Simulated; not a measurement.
# How strongly the parts of h-BN/Zr2CO2 MXene heterobilayer (59 atoms) bind: runs compared

Aim: the interaction energy between the two parts of h-BN/Zr2CO2 MXene heterobilayer (59 atoms) and its distance dependence.

Computed with an electronic-structure code: Kohn-Sham DFT, PBE+D3(BJ), PAW (set soft_2), plane waves.

### Step 1. The cell as built

The cell holds 59 atoms: 12 B, 12 N, 7 C, 14 Zr and 14 O. Its edges and angles: a = 8.716 Å, b = 8.716 Å, c = 21.680 Å, α = 90.0°, β = 90.0°, γ = 120.0°. It derives from BN and Zr2CO2. 12 cells of h-BN (a = 2.504 Å, strained +0.48 %) and 7 cells of Zr2CO2 MXene (a = 3.31 Å, -0.48 %) on one hexagonal cell, twist 10.89 deg; facing planes 3.08 Å apart; 14 Å of vacuum; displaced by a Gaussian of 0.01 Å. Regions: layer 1, 24 atoms (12 B and 12 N); layer 2, 35 atoms (7 C, 14 Zr and 14 O). Vacuum lies along c.

### Step 2. The reference run

The reference is a single point at the end of the relaxation.

The parts (lower: layer 1 and upper: layer 2) keep their atoms where they stand in it, and shifted cells move the upper part rigidly.

Its input, with most atom lines left out:

```yaml
crystal:
  lattice:
    - [8.7158, 0.0, 0.0]
    - [-4.3579, 7.5481, 0.0]
    - [0.0, 0.0, 21.68]
  atoms:
    - { symbol: B, position: [0.16719, 0.66692, 0.32055] }
    - { symbol: "N", position: [0.16705, 0.50029, 0.31935] }
    - { symbol: B, position: [0.3339, 0.00032, 0.3238] }
    - { symbol: "N", position: [0.3339, 0.83362, 0.32235] }
    - { symbol: B, position: [0.16684, 0.16692, 0.32277] }
    - { symbol: "N", position: [0.16709, 0.00023, 0.32377] }
    - { symbol: B, position: [0.33356, 0.50035, 0.32132] }
    [... atom lines 8 to 59 left out ...]
kpoints:
  mp_grid: { grid: [3, 3, 1] }
hamiltonian:
  xc: pbe
  dispersion: d3bj
scf:
  occupations: { method: fermi_dirac, width: 0.05 }
output:
  forces: true
  populations: true
  dos:
    method: { smearing: { sigma: 0.15 } }
    de: 0.1
    projected:
      site_lists:
        B: [B]
        C: [C]
        "N": ["N"]
        O: [O]
        Zr: [Zr]
        layer_1: [0, 1, 2, 3, 4, 5, 6, 7, 8, 9, 10, 11, 12, 13, 14, 15, 16, 17, 18, 19, 20, 21, 22, 23]
        layer_2: [24, 25, 26, 27, 28, 29, 30, 31, 32, 33, 34, 35, 36, 37, 38, 39, 40, 41, 42, 43, 44, 45, 46, 47, 48, 49, 50, 51, 52, 53, 54, 55, 56, 57, 58]
  eigenvalues: true
  write_density: true
  write_potential: true
  volumetric_format: npy
  elf: true
```

```
free energy per atom   : -1268.4262 eV/atom
r.m.s. force component : 0.00245 eV/Å
```

Filled and empty levels are parted by 1.07 eV (on the run's k-points); a semilocal functional tends to put such gaps too low.

### Step 3. The runs

Each row is one run, on 4 threads of Arm Neoverse V1, shared host. The free energy is the program's total, comparable only between runs with the same functional, potentials and atoms, or as a whole against its parts.

| run | atoms | outcome | ionic steps, all passes | free energy (eV) | time | host memory (GiB) |
| --- | --- | --- | --- | --- | --- | --- |
| Single point at the start | 59 | converged | - | -74836.784 | 65 s | 6.1 |
| Relaxation | 59 | converged | 5 | -74837.144 | 5.1 min | 6.1 |
| Single point at the relaxed geometry | 59 | converged | - | -74837.144 | 2.5 min | 6.4 |
| The lower part alone | 24 | converged | - | -6510.954 | 26 s | 2.3 |
| The upper part alone | 35 | converged | - | -68324.868 | 78 s | 4.6 |
| Upper part moved by +0.3 Å | 59 | converged | - | -74837.028 | 83 s | 6.0 |
| Upper part moved by -0.3 Å | 59 | converged | - | -74836.973 | 83 s | 6.0 |
| Upper part moved by +0.8 Å | 59 | converged | - | -74836.709 | 84 s | 6.0 |
| Upper part moved by +1.6 Å | 59 | converged | - | -74836.322 | 85 s | 6.0 |
| Upper part moved by +3 Å | 59 | converged | - | -74836.036 | 78 s | 6.0 |

In some runs the program notes that the exchange-correlation potential is rough where the density is thin.

### Step 4. Interaction energy

Whole cell less its two parts, each frozen at the geometry of the whole and solved in the same cell with the same functional, so that energy zeros cancel. The upper part is 'layer 2' and the lower part 'layer 1'. The nearest atoms of the two parts stand 3.08 Å apart. The face is 65.79 Å².

| functional | interaction energy (eV) | of it, the added dispersion term (eV) | per area (meV/Å²) | per area (J/m²) | per atom of the upper part (meV) |
| --- | --- | --- | --- | --- | --- |
| PBE+D3(BJ) | -1.322 | -1.543 | -20.1 | -0.32 | -37.8 |

### Step 5. Energy against separation

The upper part is moved rigidly along the normal from its place in the reference.

| shift (Å) | energy change (eV) | per area (meV/Å²) | share of the binding lost (%) | gap (eV) |
| --- | --- | --- | --- | --- |
| -0.3 | 0.171 | 2.60 | - | 1.07 |
| +0.0 | 0.000 | 0.00 | - | 1.07 |
| +0.3 | 0.116 | 1.76 | 9 | 1.07 |
| +0.8 | 0.435 | 6.62 | 33 | 1.07 |
| +1.6 | 0.822 | 12.49 | 62 | 1.07 |
| +3.0 | 1.108 | 16.84 | 84 | 1.07 |

### Step 6. Levels of whole and parts

| cell | gap (eV) | vacuum level at the upper face, over the highest filled level, or over E_F where no gap is given (eV) | moment (μB) |
| --- | --- | --- | --- |
| whole | 1.07 | 5.35 | no spin |
| lower part | 4.65 | 5.83 | no spin |
| upper part | 1.07 | 5.37 | no spin |

### Step 7. Findings

The parts bind with 20.1 meV/Å² (1.32 eV for the cell) at the level PBE+D3(BJ), the size of van der Waals binding between sheets. The added dispersion term contributes -1.543 eV, the functional itself 0.221 eV. The curvature over ±0.3 Å is 0.78×10²⁰ N/m³. At +3.0 Å, 84 % of the binding is lost; the shift also narrows the vacuum to the periodic image. On the run's k-points the gap of the whole, 1.07 eV, lies 5.0e-4 eV under the smaller of the parts'.

Caveats: The parts are frozen, so the energy of their deformation isn't counted. No correction is made for dipoles across the vacuum, and the parts also feel their periodic images through it.

The DFT runs together took 17 min of wall time.

[Logs are printed without paths, hosts, clocks, repeated set-up lines and the standing remarks that a program may print on its own settings, such as how far it seeks lower states.]

[Hosts, paths, dates, database ids (printed as entryN), source tags and the programs' standing remarks are cut or masked in the printed files.]
